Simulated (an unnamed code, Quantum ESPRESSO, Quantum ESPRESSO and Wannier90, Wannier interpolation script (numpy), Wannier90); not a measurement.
## Berry curvature and Hall response of 2H MoBr2 monolayer

How large a transverse current does the Berry curvature of 2H MoBr2 monolayer drive, and how does it follow the filling?

Main program and level: Quantum ESPRESSO and Wannier90; PBE with U = 1 eV on Mo, plane waves, spinors with spin–orbit coupling; Wannier interpolation.

Most raw output is cut from this account.

## Step 1: Starting point

The cell holds 3 atoms: 1 Mo and 2 Br. Its edges and angles: a = 3.491 Å, b = 3.491 Å, c = 16.550 Å, α = 90.0°, β = 90.0°, γ = 120.0°. own sheet built from covalent radii, 13 A of vacuum; start for a relaxation. Vacuum lies along c.

 

## Step 2: Coarse relaxation

The built sheet is only a guess, so atoms and in-plane cell are relaxed first, cheaply: no spin–orbit coupling and a coarse mesh. The height of the cell is held.

Contents of input.yaml:

```yaml
crystal:
  lattice:
    - [3.49076, 0.0, 0.0]
    - [-1.74538, 3.023087, 0.0]
    - [0.0, 0.0, 16.55]
  atoms:
    - { symbol: Mo, position: [0.0, 0.0, 0.5], spin: 2.0 }
    - { symbol: Br, position: [0.33333333, 0.66666667, 0.60721453] }
    - { symbol: Br, position: [0.33333333, 0.66666667, 0.39278547] }
magnetization:
  spin_polarized: true
kpoints:
  mp_grid: { grid: [6, 6, 1] }
scf:
  occupations: { method: fermi_dirac, width: 0.05 }
  max_iter: 100
hamiltonian:
  xc: pbe
  hubbard: { sites: [{ species: Mo, l: d, u_eff: 1.0 }] }
relax:
  adjacent_minimum: "off"
  f_tol: 0.05
  max_steps: 40
  cell: { fix: [c, alpha, beta] }
```

The run is started by

```
dft run input.yaml --threads 4 --pin off --max-ram 10240MiB --backend cpu --events-out ev --progress --plain --runs-dir out
```

Run time: 6.7 s. Hardware: 4 threads of Arm Neoverse V2, shared host; peak memory 0.46 GiB.

The steps of the relaxation:

```
step  energy less that of the first step (eV)  largest force component (eV/Å)  pressure (GPa)  volume (Å³)
   1                                   0.0000                          0.1824            0.18       174.65
   2                                  -0.0081                          0.3198            0.42       183.57
   3                                  -0.0210                          0.0214            0.10       180.83
   4                                  -0.0212                          0.0071            0.03       181.36
  5*                                  -0.0215                          0.0071            0.03       181.36
```

Relaxation steps marked * repeat the geometry before them on a plane-wave basis chosen anew for their cell, so energy and pressure can jump there.

Forces are held to the 12 operations that the run works with; a distortion that breaks them can't arise in this run.

```
cell as run  before  after  change
      a (Å)   3.491  3.557  +1.9 %
      b (Å)   3.491  3.557  +1.9 %
```

The atoms that moved most (Å, along periodic axes as changes of fractional coordinates times the final cell, across vacuum about the mean position):

```
atom     dx     dy      dz  length
 Br3  0.000  0.000   0.050   0.050
 Br2  0.000  0.000  -0.050   0.050
```

Final coordinates:

```cif
data_structure
_symmetry_space_group_name_H-M 'P 1'
_symmetry_Int_Tables_number 1
_cell_length_a 3.5572
_cell_length_b 3.5572
_cell_length_c 16.5500
_cell_angle_alpha 90.000
_cell_angle_beta 90.000
_cell_angle_gamma 120.000
_cell_volume 181.36
loop_
_atom_site_label
_atom_site_type_symbol
_atom_site_fract_x
_atom_site_fract_y
_atom_site_fract_z
_atom_site_occupancy
Mo1 Mo 0.00000 0.00000 0.50000 1
Br2 Br 0.33333 0.66667 0.60417 1
Br3 Br 0.33333 0.66667 0.39583 1
```

## Step 3: Relaxation

A finer mesh and a tighter force limit finish the relaxation; a new start also renews the basis for the changed cell.

input.yaml, the sections that differ from step 2:

```yaml
crystal:
  lattice:
    - [3.557197861, 0.0, 0.0]
    - [-1.7785989305, 3.0806237139, 0.0]
    - [0.0, 0.0, 16.55]
  atoms:
    - { symbol: Mo, position: [0.0, 0.0, 0.5], spin: 2.0 }
    - { symbol: Br, position: [0.3333333333, 0.6666666667, 0.6041745883] }
    - { symbol: Br, position: [0.3333333333, 0.6666666667, 0.3958254117] }
kpoints:
  mp_grid: { grid: [8, 8, 1] }
relax:
  adjacent_minimum: "off"
  f_tol: 0.01
  max_steps: 60
  cell: { fix: [c, alpha, beta] }
# magnetization, scf, hamiltonian: as in step 2
```

Elapsed: 6.3 s, on 4 threads; peak memory 0.47 GiB; 23 s of CPU time.

Little changed from the start: no atom moved by 0.005 Å and no cell edge by 0.1 %.

The relaxations use PAW potentials, the runs below norm-conserving ones.

## Step 4: Self-consistent run

Without spin–orbit coupling the anomalous Hall conductivity of a collinear magnet vanishes, so the run uses two-component states. It also sets the energy scale for the windows of the Wannier step. With the coupling on, the direction of the moments lowers the symmetry and decides which components may be finite.

Starting order: parallel moments, majority spin along (0.00, 0.00, 1.00).

Contents of scf.in:

```
&control
  calculation = 'scf', prefix = 'w', outdir = './tmp', pseudo_dir = './pseudo'
/
&system
  ibrav = 0, nat = 3, ntyp = 2
  ecutwfc = 68
  occupations = 'smearing', smearing = 'fd', degauss = 0.003675
  nbnd = 39
  noncolin = .true., lspinorb = .true.
  starting_magnetization(1) = 0.214, angle1(1) = 0.0000, angle2(1) = 0.0000
/
&electrons
  conv_thr = 1e-09, mixing_beta = 0.4, mixing_mode = 'local-TF', electron_maxstep = 100
/
CELL_PARAMETERS angstrom
 3.55631207 0.00000000 0.00000000
 -1.77815604 3.07985660 0.00000000
 0.00000000 0.00000000 16.55000000
ATOMIC_SPECIES
 Mo 1.0 Mo.upf
 Br 1.0 Br.upf
ATOMIC_POSITIONS crystal
 Mo 0.00000000 -0.00000000 0.50000000
 Br 0.33333333 0.66666667 0.60408192
 Br 0.33333333 0.66666667 0.39591808
K_POINTS automatic
 9 9 1 0 0 0
HUBBARD ortho-atomic
 U Mo-4d 1.0
```

The run is started by

```
OMP_NUM_THREADS=1 mpirun -n 4 pw.x -nk 4 -in scf.in > scf.out
```

This step gave:

```yaml
fermi_energy: 1.434 eV
magnetization: 0, 0, 2 μB
absolute_magnetization: 2.04 μB
```

Spin moment in the sphere by atom:

```
atom  x (μB)  y (μB)  z (μB)  size
 Mo1    0.00    0.00    1.57  1.57
 Br2    0.00    0.00    0.04  0.04
 Br3    0.00    0.00    0.04  0.04
```

The run ends ferromagnetic, in the typed pattern.

## Step 5: Reference path

A path that lies mostly off the mesh serves as the test of the interpolation.

Contents of bands.in:

```
&control
  calculation = 'bands', prefix = 'w', outdir = './tmp', pseudo_dir = './pseudo', verbosity = 'low'
/
&system
  ibrav = 0, nat = 3, ntyp = 2
  ecutwfc = 68
  occupations = 'smearing', smearing = 'fd', degauss = 0.003675
  nbnd = 39
  noncolin = .true., lspinorb = .true.
  starting_magnetization(1) = 0.214, angle1(1) = 0.0000, angle2(1) = 0.0000
/
&electrons
  conv_thr = 1e-09, mixing_beta = 0.4, mixing_mode = 'local-TF', electron_maxstep = 100, diago_full_acc = .true.
/
CELL_PARAMETERS angstrom
 3.55631207 0.00000000 0.00000000
 -1.77815604 3.07985660 0.00000000
 0.00000000 0.00000000 16.55000000
ATOMIC_SPECIES
 Mo 1.0 Mo.upf
 Br 1.0 Br.upf
ATOMIC_POSITIONS crystal
 Mo 0.00000000 -0.00000000 0.50000000
 Br 0.33333333 0.66666667 0.60408192
 Br 0.33333333 0.66666667 0.39591808
K_POINTS crystal_b
4
 0.00000000 0.00000000 0.00000000 10
 0.50000000 0.00000000 0.00000000 10
 0.33333333 0.33333333 0.00000000 10
 0.00000000 0.00000000 0.00000000 10
HUBBARD ortho-atomic
 U Mo-4d 1.0
```

The run is started by

```
OMP_NUM_THREADS=1 mpirun -n 4 pw.x -nk 4 -in bands.in > bands.out
```

## Step 6: States on the Wannier mesh

This interface needs every point of a uniform mesh, without symmetry, and many empty states for the outer window.

Contents of nscf.in:

```
&control
  calculation = 'nscf', prefix = 'w', outdir = './tmp', pseudo_dir = './pseudo', verbosity = 'low'
/
&system
  ibrav = 0, nat = 3, ntyp = 2
  ecutwfc = 68
  occupations = 'smearing', smearing = 'fd', degauss = 0.003675
  nbnd = 102
  noncolin = .true., lspinorb = .true.
  starting_magnetization(1) = 0.214, angle1(1) = 0.0000, angle2(1) = 0.0000
  nosym = .true., noinv = .true.
/
&electrons
  conv_thr = 1e-09, mixing_beta = 0.4, mixing_mode = 'local-TF', electron_maxstep = 100, diago_full_acc = .true.
/
CELL_PARAMETERS angstrom
 3.55631207 0.00000000 0.00000000
 -1.77815604 3.07985660 0.00000000
 0.00000000 0.00000000 16.55000000
ATOMIC_SPECIES
 Mo 1.0 Mo.upf
 Br 1.0 Br.upf
ATOMIC_POSITIONS crystal
 Mo 0.00000000 -0.00000000 0.50000000
 Br 0.33333333 0.66666667 0.60408192
 Br 0.33333333 0.66666667 0.39591808
K_POINTS crystal
25
 0.0000000000 0.0000000000 0.0000000000 0.04000000
 0.0000000000 0.2000000000 0.0000000000 0.04000000
 0.0000000000 0.4000000000 0.0000000000 0.04000000
 ... (the rest of the uniform mesh)
HUBBARD ortho-atomic
 U Mo-4d 1.0
```

The run is started by

```
OMP_NUM_THREADS=1 mpirun -n 4 pw.x -nk 4 -in nscf.in > nscf.out
```

## Step 7: Overlaps, projections and spin matrices

Overlaps between neighbouring points give spreads and the position operator; the spin matrices serve the spin current.

Contents of pw2wan.in:

```
&inputpp
  outdir = './tmp', prefix = 'w', seedname = 'w'
  write_mmn = .true., write_amn = .true., write_spn = .true., spn_formatted = .true.
/
```

The run is started by

```
OMP_NUM_THREADS=1 mpirun -n 4 pw2wannier90.x -in pw2wan.in > pw2wannier90.out
```

## Step 8: Wannier90

The subspace is chosen for smoothness across the zone with the frozen states kept; with no localisation steps the functions are the projections of the trial orbitals on that subspace.

Contents of w.win:

```
num_wann = 28
num_bands = 94
exclude_bands = 1-8
dis_win_max = 20.23
dis_froz_max = 3.39
dis_num_iter = 40
dis_conv_tol = 1e-7
dis_mix_ratio = 0.8
num_iter = 0
conv_tol = 1e-6
conv_window = 4
num_print_cycles = 50
guiding_centres = true
spinors = true
spn_formatted = true
write_u_matrices = true
begin projections
f=0.000000,-0.000000,0.500000:s;d
f=0.333333,0.666667,0.604082:s;p
f=0.333333,0.666667,0.395918:s;p
end projections
begin unit_cell_cart
ang
 3.55631207 0.00000000 0.00000000
 -1.77815604 3.07985660 0.00000000
 0.00000000 0.00000000 16.55000000
end unit_cell_cart
begin atoms_frac
Mo 0.00000000 -0.00000000 0.50000000
Br 0.33333333 0.66666667 0.60408192
Br 0.33333333 0.66666667 0.39591808
end atoms_frac
mp_grid = 5 5 1
begin kpoints
 0.0000000000 0.0000000000 0.0000000000
 0.0000000000 0.2000000000 0.0000000000
 0.0000000000 0.4000000000 0.0000000000
 ... (the rest of the uniform mesh)
end kpoints
```

The run is started by

```
OMP_NUM_THREADS=1 mpirun -n 4 wannier90.x w > wannier90.out
```

Wannier90's subspace iteration was stopped at its cap, which is common practice; the check of the interpolation is the first test of the model.

Numbers from this step:

```yaml
gauge_invariant_spread: 34.51 Å²
diagonal_spread: 0.05233 Å²
off_diagonal_spread: 9.126 Å²
total_spread: 43.69 Å²
```

## Step 9: Check of the interpolation

Before any sum the model is held against the path.

Contents of w.win:

```
(the same file with)
geninterp = true
```

The run is started by

```
OMP_NUM_THREADS=1 postw90.x w > geninterp.out
```

Run time: 0.53 s. Hardware: 1 MPI rank.

Wannier model against the run's bands. The electronic bands at the labelled points (eV, zero at the Fermi level; # counts the bands kept):

```
  point    #11    #12    #13    #14    #15   #16   #17   #18
      Γ  -2.20  -0.77  -0.53  -0.48  -0.09  0.12  0.76  0.93
halfway  -2.60  -1.01  -0.66  -0.60   0.19  0.67  0.91  1.00
      M  -2.48  -1.06  -0.47  -0.30   0.83  1.00  1.49  1.60
halfway  -2.20  -0.72  -0.69  -0.10   0.76  1.04  1.19  1.60
      K  -1.84  -1.06  -0.24   0.12   0.59  0.84  1.28  1.46
halfway  -2.55  -0.95  -0.79  -0.45   0.24  0.78  0.85  0.99
      Γ  -2.20  -0.77  -0.53  -0.48  -0.09  0.12  0.76  0.93
```

The same for DFT:

```
point    #11    #12    #13    #14    #15   #16   #17   #18
    Γ  -2.20  -0.77  -0.53  -0.48  -0.09  0.12  0.76  0.93
    M  -2.54  -1.15  -0.47  -0.28   0.83  1.04  1.52  1.59
    K  -1.82  -1.08  -0.21   0.15   0.55  0.80  1.28  1.46
    Γ  -2.20  -0.77  -0.53  -0.48  -0.09  0.12  0.76  0.93
```

Numbers from this step:

```
miss along the path near the Fermi energy, r.m.s.  : 0.0185 eV
miss along the path near the Fermi energy, largest : 0.0912 eV
```

## Step 10: Hall conductivity by postw90

postw90 sums the same curvature point by point at zero temperature, here on a coarse mesh as a check of size and sign.

Contents of w.win:

```
(the same file with)
berry = true
berry_task = ahc
berry_kmesh = 50 50 1
berry_curv_adpt_kmesh = 3
berry_curv_adpt_kmesh_thresh = 200
fermi_energy_min = 0.4342
fermi_energy_max = 2.4342
fermi_energy_step = 0.1
```

The run is started by

```
OMP_NUM_THREADS=1 mpirun -n 4 postw90.x w > ahc.out
```

T = 0 K, mesh [50, 50, 1]. The anomalous Hall conductivity, xy by shift of the Fermi energy, zero at the Fermi energy typed for the model:

```
shift of the Fermi energy (eV)  anomalous Hall conductivity, xy (e²/h)
                        -1.000                                  -0.005
                        -0.900                                  -0.069
                        -0.800                                  -0.042
                        -0.700                                  -0.272
                        -0.600                                   -1.69
                        -0.500                                  -0.987
                        -0.400                                  -0.857
                        -0.300                                  -0.192
                        -0.200                                   -0.15
                        -0.100                                   -0.08
                         0.000                                  -0.666
                         0.100                                  -0.832
                         0.200                                  -0.557
                         0.300                                  -0.383
                         0.400                                  -0.294
                         0.500                                  -0.304
                         0.600                                  -0.346
                         0.700                                  -0.716
                         0.800                                   -1.10
                         0.900                                   -2.26
                         1.000                                  -0.577
```

The scan is centred on the Fermi energy typed for the model. At zero temperature and on this coarse mesh it is a rough check: at zero shift it gives -0.666 against -0.605 from the script's dense sum.

(Part 1 of 2 ends here.)

[Logs and program files are shortened in this print: banners, set-up blocks, solver, clock and traceback lines can be left out without a mark of their own.]

[Logs are printed without paths, hosts, clocks, repeated set-up lines and the standing remarks that a program may print on its own settings, such as how far it seeks lower states.]

[Hosts, paths, dates, database ids (printed as entryN), source tags and the programs' standing remarks are cut or masked in the printed files.]

[Where a cell is said to come from a database of computed structures, the database is the Materials Project.]

[Lattice constants of own cells that a recipe calls measured were typed without a cited source.]

[This study's Quantum ESPRESSO runs used version 7.5.]
